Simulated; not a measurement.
Computed results, one entry a study.

```cif
data_gecl2
_symmetry_space_group_name_H-M 'P4_2/mnm'
_symmetry_Int_Tables_number 136
_cell_length_a 6.3208
_cell_length_b 6.3208
_cell_length_c 3.9452
_cell_angle_alpha 90.000
_cell_angle_beta 90.000
_cell_angle_gamma 90.000
_cell_volume 157.62
loop_
_atom_site_label
_atom_site_type_symbol
_atom_site_symmetry_multiplicity
_atom_site_Wyckoff_symbol
_atom_site_fract_x
_atom_site_fract_y
_atom_site_fract_z
_atom_site_occupancy
Ge1 Ge 2 a 0.00000 0.00000 0.00000 1
Cl1 Cl 4 f 0.29864 0.29864 0.00000 1
_calc_subject 'Lattice dynamics of GeCl2 (model cell, started as rutile)'
_calc_method 'DFT r2SCAN, scalar-relativistic, plane waves, PAW'
_calc_program 'unnamed code'
_calc_settings_of_one_run 'cutoff 500 eV, 4×4×8 k-mesh, 1×1×2 q-mesh, fixed occupations'
_calc_cost '4 runs, 9.7 min in all on 8 threads of Arm Neoverse N1, shared host (the runs of this entry)'
_calc_notes 'The structure was built from a prototype and need not be the compound’s stable phase. The program’s warnings: phonon interpolation lacks quadrupole term and vibrations at or below zero. The q mesh is too sparse to interpolate, so only the solved wavevectors are given. The program warns that the interpolation holds no quadrupole term, so branches close to Γ can be off in this crystal. The starting cell was built on a prototype and not taken from a measurement, so the phase need not exist. With the macroscopic field of the longitudinal modes the top of the zone-centre spectrum lies at 257 cm⁻¹, against 247 cm⁻¹ without it. With the field response the log warns that the k mesh is coarse for the force constants too, so the frequencies may not be converged. These are harmonic frequencies at zero temperature: anharmonic shifts, linewidths and thermal expansion are left out.'
_calc_space_group_after_relaxation_within_0p01_a 'P4_2/mnm'
_calc_volume_per_atom '26.3 Å³'
_calc_gap_on_the_k_mesh '2.20 eV'
_calc_highest_optical_mode_at_the_zone_centre_no_lo_to_term '247 cm⁻¹'
_calc_top_of_the_zone_centre_spectrum_with_the_field '257 cm⁻¹'
_calc_lowest_optical_zone_centre_mode '-101 cm⁻¹'
_calc_mean_high_frequency_dielectric_constant '5.40'
_calc_largest_born_charge_third_of_the_trace '4.09 e'
_calc_lowest_mode_on_the_q_mesh_acoustic_modes_at_gamma_apart '-105 cm⁻¹'
_calc_imaginary_modes_on_the_1x1x2_q_mesh 'yes'
```

[Logs are printed without paths, hosts, clocks, repeated set-up lines and the standing remarks that a program may print on its own settings, such as how far it seeks lower states.]

[Hosts, paths, dates, database ids (printed as entryN), source tags and the programs' standing remarks are cut or masked in the printed files.]
